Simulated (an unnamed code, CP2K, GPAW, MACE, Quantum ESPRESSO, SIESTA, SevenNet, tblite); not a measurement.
# CP2K runs on random packing of Li52Si48 (at. %) (94 atoms)

Wanted: CP2K inputs and outputs for random packing of Li52Si48 (at. %) (94 atoms), checked against a plane-wave reference.

Main program and level: CP2K 2026.2; the method is named at each step.

### Step 1. Starting point

The cell holds 94 atoms: 49 Li and 45 Si. Cell: a = 12.109 Å, b = 12.109 Å, c = 12.109 Å, α = 90.0°, β = 90.0°, γ = 90.0°. 94 atoms (49 Li, 45 Si) packed at random in a cube at 1.5 g/cm³ and pushed apart as soft spheres; a start for melting by ab initio MD, not an equilibrated structure. Then every atom was moved at random, 0.05 Å r.m.s. a Cartesian component.

The yardstick, on the same geometry:

| Quantity | Value |
| --- | --- |
| method | Kohn-Sham DFT, PBE, SSSP efficiency 1.3.0 pseudopotentials, plane waves (Quantum ESPRESSO 7.5); sssp-pbe-1.3.0-efficiency, cutoffs 45/360 Ry, Γ point |
| r.m.s. force component | 0.979 eV/Å |
| longest force | 8.411 eV/Å |
| pressure | 2.16 GPa |
| time | 3.1 min on 4 MPI ranks of Arm Neoverse V1, shared host |
| CPU time | 12 min |

### Step 2. PBE, DZVP-MOLOPT-SR, 800/50 Ry, diagonalisation

Method: Kohn-Sham DFT, PBE, GTH-PBE pseudopotentials, Gaussian and plane waves, DZVP-MOLOPT-SR-GTH, diagonalisation.

The input, input.inp:

```
&GLOBAL
  PROJECT cell
  RUN_TYPE ENERGY_FORCE
  PRINT_LEVEL LOW
&END GLOBAL
&FORCE_EVAL
  METHOD QS
  STRESS_TENSOR ANALYTICAL
  &DFT
    BASIS_SET_FILE_NAME BASIS_MOLOPT
    POTENTIAL_FILE_NAME GTH_POTENTIALS
    &MGRID
      CUTOFF 800
      REL_CUTOFF 50
      NGRIDS 5
    &END MGRID
    &QS
      EPS_DEFAULT 1.0E-12
    &END QS
    &SCF
      SCF_GUESS ATOMIC
      EPS_SCF 5.0E-06
      MAX_SCF 200
      ADDED_MOS 39
      &DIAGONALIZATION
        ALGORITHM STANDARD
      &END DIAGONALIZATION
      &SMEAR ON
        METHOD FERMI_DIRAC
        ELECTRONIC_TEMPERATURE [K] 580
      &END SMEAR
      &MIXING
        METHOD BROYDEN_MIXING
        ALPHA 0.15
        NBROYDEN 12
      &END MIXING
      &PRINT
        &RESTART OFF
        &END RESTART
      &END PRINT
    &END SCF
    &XC
      &XC_FUNCTIONAL PBE
      &END XC_FUNCTIONAL
    &END XC
    &PRINT
      &MULLIKEN ON
      &END MULLIKEN
      &HIRSHFELD ON
        SHAPE_FUNCTION DENSITY
      &END HIRSHFELD
      &MO ON
        EIGENVALUES T
        OCCUPATION_NUMBERS T
        MO_INDEX_RANGE 153 176
        &EACH
          QS_SCF 0
        &END EACH
        ADD_LAST NUMERIC
      &END MO
    &END PRINT
  &END DFT
  &SUBSYS
    &CELL
      A 12.10910 0.00000 0.00000
      B 0.00000 12.10910 0.00000
      C 0.00000 0.00000 12.10910
    &END CELL
    &COORD
      SCALED
      Li 0.50602 0.84111 0.97862
      Li 0.81145 0.58231 0.37229
      Li 0.54227 0.28813 0.94192
      Li 0.07074 0.72936 0.03728
      Li 0.42876 0.21769 0.27234
      Li 0.56099 0.40688 0.65577
      Li 0.46433 0.96132 0.65571
      Li 0.99574 0.23137 0.02001
      Li 0.27125 0.19712 0.66543
      Li 0.04213 0.56186 0.17803
      Li 0.04558 0.00084 0.41685
      Li 0.78711 0.20501 0.05212
      Li 0.67417 0.88870 0.11731
      Li 0.95419 0.24741 0.21607
      Li 0.57266 0.09622 0.02462
      Li 0.12148 0.12670 0.24519
      Li 0.43272 0.80230 0.43667
      Li 0.33504 0.27733 0.98377
      Li 0.87249 0.49282 0.84891
      Li 0.76359 0.30596 0.26336
      Li 0.84165 0.07845 0.29011
      Li 0.69178 0.70371 0.48802
      Li 0.34591 0.09642 0.41573
      Li 0.45344 0.56773 0.58944
      Li 0.27187 0.86926 0.04492
      Li 0.33277 0.58980 0.42928
      Li 0.86070 0.53744 0.64748
      Li 0.78451 0.40565 0.01272
      Li 0.24701 0.71892 0.18764
      Li 0.29949 0.06735 0.21426
      Li 0.06556 0.93409 0.93850
      Li 0.02227 0.99305 0.74000
      Li 0.91423 0.75612 0.34175
      Li 0.40059 0.41659 0.33329
      Li 0.06146 0.41718 0.97734
      Li 0.88654 0.29203 0.83505
      Li 0.88107 0.04859 0.53908
      Li 0.23377 0.75742 0.47511
      Li 0.61783 0.18377 0.36238
      Li 0.64940 0.53385 0.94733
      Li 0.69696 0.98079 0.45196
      Li 0.75658 0.06530 0.85030
      Li 0.43157 0.52128 0.14206
      Li 0.32905 0.38846 0.70366
      Li 0.67773 0.23690 0.66576
      Li 0.90168 0.29692 0.43515
      Li 0.66255 0.64293 0.24038
      Li 0.15495 0.79917 0.74116
      Li 0.74041 0.39950 0.51460
      Si 0.15487 0.30900 0.14162
      Si 0.43410 0.53869 0.78088
      Si 0.58633 0.69259 0.84917
      Si 0.08086 0.22365 0.41350
      Si 0.95812 0.45971 0.37168
      Si 0.58162 0.85456 0.53817
      Si 0.46973 0.28469 0.53535
[... 34 atom lines left out ...]
      Si 0.01066 0.97072 0.12458
      Si 0.13438 0.11652 0.88102
      Si 0.14294 0.32477 0.78448
      Si 0.28202 0.45124 0.03735
    &END COORD
    &KIND Li
      BASIS_SET DZVP-MOLOPT-SR-GTH-q3
      POTENTIAL GTH-PBE-q3
    &END KIND
    &KIND Si
      BASIS_SET DZVP-MOLOPT-SR-GTH-q4
      POTENTIAL GTH-PBE-q4
    &END KIND
  &END SUBSYS
  &PRINT
    &FORCES ON
    &END FORCES
    &STRESS_TENSOR ON
    &END STRESS_TENSOR
  &END PRINT
&END FORCE_EVAL
```

Launch:

```console
$ OMP_NUM_THREADS=2 cp2k.psmp -i input.inp > output.txt
```

Numbers of over 12 decimals in the logs are rounded to 6 here.

The program printed:

```text
CP2K| version string:                                       CP2K version 2026.2
 CP2K| Input file name                                                 input.inp
 GLOBAL| Basis set file name                                        BASIS_MOLOPT
 GLOBAL| Potential file name                                      GTH_POTENTIALS
 GLOBAL| Run type                                                   ENERGY_FORCE
 GLOBAL| Total number of message passing processes                             1
 GLOBAL| Number of threads for this process                                    2
 TOTAL NUMBERS AND MAXIMUM NUMBERS
  Total number of            - Atomic kinds:                                   2
                             - Atoms:                                         94
                             - Shell sets:                                    94
                             - Shells:                                       421
                             - Primitive Cartesian functions:                425
                             - Cartesian basis functions:                    924
                             - Spherical basis functions:                    879
  Maximum angular momentum of- Orbital basis functions:                        2
                             - Local part of the GTH pseudopotential:          6
                             - Non-local part of the GTH pseudopotential:      2
 SCF PARAMETERS         Density guess:                                    ATOMIC
                        max_scf:                                             200
                        eps_scf:                                        5.00E-06
                        added MOs                                        39    0
                        Mixing method:                            BROYDEN_MIXING
                                                charge density mixing in g-space
                        Smear method:                                FERMI_DIRAC
                        Electronic temperature [K]:                        580.0
                        Electronic temperature [a.u.]:                  1.84E-03
                        Accuracy threshold:                             1.00E-10
 Extrapolation method: initial_guess
 Number of electrons:                                                        327
 Number of occupied orbitals:                                                164
 Number of molecular orbitals:                                               203
 Number of orbital functions:                                                879
 Number of independent orbital functions:                                    879
 SCF WAVEFUNCTION OPTIMIZATION
  Step     Update method      Convergence         Total energy    Change
     1 NoMix/Diag. 0.15E+00     1.05795208      -548.2408694067 -5.48E+02
     2 Broy./Diag. 0.15E+00     0.16695423      -543.8167081365  4.42E+00
     3 Broy./Diag. 0.15E+00     0.08175019      -543.1972208622  6.19E-01
     4 Broy./Diag. 0.15E+00     0.03937572      -543.1829255201  1.43E-02
[...]
16 Broy./Diag. 0.15E+00     0.00000935      -541.7031147992 -2.69E-04
    17 Broy./Diag. 0.15E+00     0.00000436      -541.7032381696 -1.23E-04
  *** SCF run converged in    17 steps ***
  Electronic density on regular grids:       -326.9999999999        0.0000000001
  Core density on regular grids:              326.9999999993       -0.0000000007
  Total charge density on r-space grids:       -0.0000000006
  Total charge density g-space grids:          -0.0000000006
  Overlap energy of the core charge distribution:               1.20363e-08
  Self energy of the core charge distribution:               -772.619167
  Core Hamiltonian energy:                                    112.776610
  Hartree energy:                                             261.607339
  Exchange-correlation energy:                               -143.456349
  Electronic entropic energy:                                  -0.011671
  Fermi energy:                                                 0.112756
  Total energy:                                              -541.703238
  Total energy (extrapolated to T->0):                       -541.697403
 MO| EIGENVALUES AND OCCUPATION NUMBERS
 MO|
 MO|  Index      Eigenvalue [a.u.]        Eigenvalue [eV]             Occupation
 MO|    153               0.091204               2.481774               1.999984
 MO|    154               0.091864               2.499749               1.999977
 MO|    155               0.093199               2.536075               1.999952
[...]
MO|    175               0.134213               3.652109               0.000017
 MO|    176               0.135725               3.693271               0.000007
 MO| Sum:                                                             327.000000
 MO| E(Fermi):            0.112756 a.u.          3.068251 eV
 !-----------------------------------------------------------------------------!
                     Mulliken Population Analysis
 #  Atom  Element  Kind  Atomic population                           Net charge
       1     Li       1          2.925066                              0.074934
       2     Li       1          2.810104                              0.189896
       3     Li       1          2.752345                              0.247655
[...]
93     Si       2          4.092829                             -0.092829
      94     Si       2          4.178119                             -0.178119
 # Total charge                            327.000000                  0.000000
 !-----------------------------------------------------------------------------!
 !-----------------------------------------------------------------------------!
                           Hirshfeld Charges
  #Atom  Element  Kind  Ref Charge     Population                    Net charge
      1       Li     1       3.000          2.998                         0.002
      2       Li     1       3.000          2.960                         0.040
      3       Li     1       3.000          2.878                         0.122
[...]
93       Si     2       4.000          4.014                        -0.014
     94       Si     2       4.000          4.095                        -0.095
  Total Charge                                                           -0.000
 !-----------------------------------------------------------------------------!
 ENERGY| Total FORCE_EVAL ( QS ) energy [hartree]           -541.703298
 FORCES| Atomic forces [hartree/bohr]
 FORCES|   Atom     x               y               z               |f|
 FORCES|      1 -1.21113521E-02  4.91040570E-03 -1.26087426E-02   1.81597721E-02
 FORCES|      2  3.56887263E-05  2.51462661E-03  1.02736244E-02   1.05769551E-02
 FORCES|      3  1.34708225E-03  6.82904038E-03 -1.32975233E-02   1.50091489E-02
[...]
FORCES|     93 -1.58147187E-02 -1.83413193E-02  5.00558952E-02   5.56066720E-02
 FORCES|     94 -3.41586552E-02  3.87946914E-03  4.73446713E-03   3.47027259E-02
 FORCES| Sum    -5.39208190E-06  5.77350766E-07  4.19840074E-06
 FORCES| Total atomic force                                       6.85816666E-06
 STRESS| Analytical stress tensor [bar]
 STRESS|                        x                   y                   z
 STRESS|      x        1.71095795215E+04   9.02566499720E+03  -2.39110944100E+03
 STRESS|      y        9.02566499720E+03   2.89949241500E+04  -2.30664748001E+03
 STRESS|      z       -2.39110944100E+03  -2.30664748001E+03   2.63869811792E+04
 STRESS| 1/3 Trace                                             2.41638282836E+04
```

Banners, paths, timers and routine set-up lines are dropped from the logs unmarked, and long logs keep their key lines alone; longer cuts are marked.

Against the reference:

* r.m.s. force component: 0.9776 eV/Å
* r.m.s. difference of force components: 40.5 meV/Å
* longest difference of force vectors: 153.6 meV/Å
* force difference over r.m.s. force: 4.137 %
* slope of forces against the reference's: 0.9977
* correlation of force components: 0.9991
* pressure: 2.416 GPa
* pressure difference: 0.2564 GPa

Length of the force difference by element (eV/Å):

```csv
element,atoms,mean,most
Li,49,0.066,0.15
Si,45,0.062,0.14
```

A closer look about Li16, picked at random: 9 atoms, nearest first, numbered in the order of the input, with positions taken from that point.

```csv
atom,x,y,z,distance (Å),Hirshfeld charge (e),Fx,Fy,Fz (eV/Å)
Li16,0.00,0.00,0.00,0.00,0.01,-0.17,-0.30,0.42
Li30,2.16,-0.72,-0.37,2.30,0.02,0.55,-0.61,-0.27
Si80,0.64,-0.71,-2.14,2.35,-0.10,-0.36,0.67,-1.27
Si53,-0.49,1.17,2.04,2.40,-0.04,-0.39,0.55,-0.14
Li14,-2.03,1.46,-0.35,2.52,0.02,0.37,0.75,0.40
Si50,0.40,2.21,-1.25,2.57,-0.03,1.38,0.51,-0.11
Li11,-0.92,-1.52,2.08,2.74,0.02,-1.26,-0.54,-0.91
Si91,-1.34,-1.89,-1.46,2.74,-0.06,-0.19,-0.05,1.46
Si76,1.23,-2.23,1.60,3.00,-0.08,0.64,-0.69,-0.01
```

Forces lie 4.1 % from the reference's.

### Step 3. PBE, TZVP-UZH, 800/50 Ry, diagonalisation

Method: Kohn-Sham DFT, PBE, GTH-PBE pseudopotentials, Gaussian and plane waves, TZVP-MOLOPT (UZH set), diagonalisation.

input.inp: that of step 2 with these lines changed.

```diff
@@ -9,4 +9,4 @@
   &DFT
-    BASIS_SET_FILE_NAME BASIS_MOLOPT
-    POTENTIAL_FILE_NAME GTH_POTENTIALS
+    BASIS_SET_FILE_NAME BASIS_MOLOPT_UZH
+    POTENTIAL_FILE_NAME POTENTIAL_UZH
     &MGRID
@@ -69,7 +69,30 @@
     &COORD
-      SCALED
-[... 94 atom lines left out: the same atoms as in the first run ...]
+      Li 6.12745 10.18509 11.85021
+      Li 9.82593 7.05125 4.50810
+      Li 6.56640 3.48899 11.40580
+      Li 0.85660 8.83189 0.45143
+      Li 5.19190 2.63603 3.29779
+      Li 6.79308 4.92695 7.94078
+      Li 5.62262 11.64072 7.94006
+      Li 12.05752 2.80168 0.24230
+      Li 3.28459 2.38695 8.05776
+      Li 0.51016 6.80362 2.15578
+      Li 0.55193 0.01017 5.04768
+      Li 9.53119 2.48249 0.63113
+      Li 8.16359 10.76136 1.42052
+      Li 11.55438 2.99591 2.61641
+      Li 6.93440 1.16514 0.29813
+      Li 1.47101 1.53422 2.96903
+      Li 5.23985 9.71513 5.28768
+      Li 4.05703 3.35822 11.91257
+      Li 10.56507 5.96761 10.27954
+      Li 9.24639 3.70490 3.18905
+[... 70 atom lines left out ...]
+      Si 0.12908 11.75455 1.50855
+      Si 1.62722 1.41095 10.66836
+      Si 1.73087 3.93267 9.49935
+      Si 3.41501 5.46411 0.45227
     &END COORD
     &KIND Li
-      BASIS_SET DZVP-MOLOPT-SR-GTH-q3
+      BASIS_SET TZVP-MOLOPT-PBE-GTH-q3
       POTENTIAL GTH-PBE-q3
@@ -77,3 +100,3 @@
     &KIND Si
-      BASIS_SET DZVP-MOLOPT-SR-GTH-q4
+      BASIS_SET TZVP-MOLOPT-PBE-GTH-q4
       POTENTIAL GTH-PBE-q4
```

The program printed:

```text
CP2K| version string:                                       CP2K version 2026.2
 CP2K| Input file name                                                 input.inp
 GLOBAL| Basis set file name                                    BASIS_MOLOPT_UZH
 GLOBAL| Potential file name                                       POTENTIAL_UZH
 GLOBAL| Run type                                                   ENERGY_FORCE
 GLOBAL| Total number of message passing processes                             1
 GLOBAL| Number of threads for this process                                    2
 TOTAL NUMBERS AND MAXIMUM NUMBERS
  Total number of            - Atomic kinds:                                   2
                             - Atoms:                                         94
[... lines left out ...]
                        Smear method:                                FERMI_DIRAC
[... lines left out ...]
 Number of electrons:                                                        327
[... lines left out ...]
  Step     Update method    Convergence         Total energy    Change
[... lines left out ...]
  *** SCF run converged in    17 steps ***
[... lines left out ...]
  Fermi energy:                                                 0.112915
  Total energy:                                              -541.780216
  Total energy (extrapolated to T->0):                       -541.774327
[... lines left out ...]
 MO| E(Fermi):            0.112915 a.u.          3.072580 eV
[... lines left out ...]
 !-----------------------------------------------------------------------------!
 !-----------------------------------------------------------------------------!
                           Hirshfeld Charges
  #Atom  Element  Kind  Ref Charge     Population                    Net charge
      1       Li     1       3.000          2.992                         0.008
      2       Li     1       3.000          2.957                         0.043
      3       Li     1       3.000          2.878                         0.122
[...]
93       Si     2       4.000          4.015                        -0.015
     94       Si     2       4.000          4.099                        -0.099
  Total Charge                                                           -0.000
 !-----------------------------------------------------------------------------!
 ENERGY| Total FORCE_EVAL ( QS ) energy [hartree]           -541.780310
 FORCES| Atomic forces [hartree/bohr]
 FORCES|   Atom     x               y               z               |f|
 FORCES|      1 -1.23052776E-02  4.37523218E-03 -1.26035701E-02   1.81497243E-02
 FORCES|      2 -8.62379687E-04  2.33497186E-03  9.58822582E-03   9.90605203E-03
 FORCES|      3  1.05170153E-03  6.11378841E-03 -1.29201246E-02   1.43322749E-02
[...]
FORCES|     93 -1.46745416E-02 -1.80413620E-02  4.87676592E-02   5.40288580E-02
 FORCES|     94 -3.43836117E-02  3.60929909E-03  4.13415817E-03   3.48188319E-02
 FORCES| Sum    -5.91154748E-06  3.41893837E-07  3.79436551E-06
 FORCES| Total atomic force                                       7.03281555E-06
 STRESS| Analytical stress tensor [bar]
 STRESS|                        x                   y                   z
 STRESS|      x        1.36846050985E+04   8.73690456449E+03  -2.64633937763E+03
 STRESS|      y        8.73690456449E+03   2.60569122221E+04  -2.18002583710E+03
 STRESS|      z       -2.64633937763E+03  -2.18002583710E+03   2.35391125435E+04
 STRESS| 1/3 Trace                                             2.10935432880E+04
```

Numbers from this run, and their distance from the reference:

```yaml
r_m_s_force_component: 0.9704 eV/Å
r_m_s_difference_of_force_components: 25.57 meV/Å
longest_difference_of_force_vectors: 165.6 meV/Å
force_difference_over_r_m_s_force: 2.612 %
slope_of_forces_against_the_reference_s: 0.9908
correlation_of_force_components: 0.9997
pressure: 2.109 GPa
pressure_difference: -0.0506 GPa
```

Against the first run (4.1 %), the force difference from the reference is 2.6 %, with 1108 basis functions against 879; this set comes with other potentials too, so the change isn't the basis's alone.

(Part 1 of 2 ends here.)

[Also dropped from logs without a mark: logging warnings of Python, and SIESTA's first energy breakdown and zero terms.]

[Logs are printed without paths, hosts, clocks, repeated set-up lines and the standing remarks that a program may print on its own settings, such as how far it seeks lower states.]

[Hosts, paths, dates, database ids (printed as entryN), source tags and the programs' standing remarks are cut or masked in the printed files.]
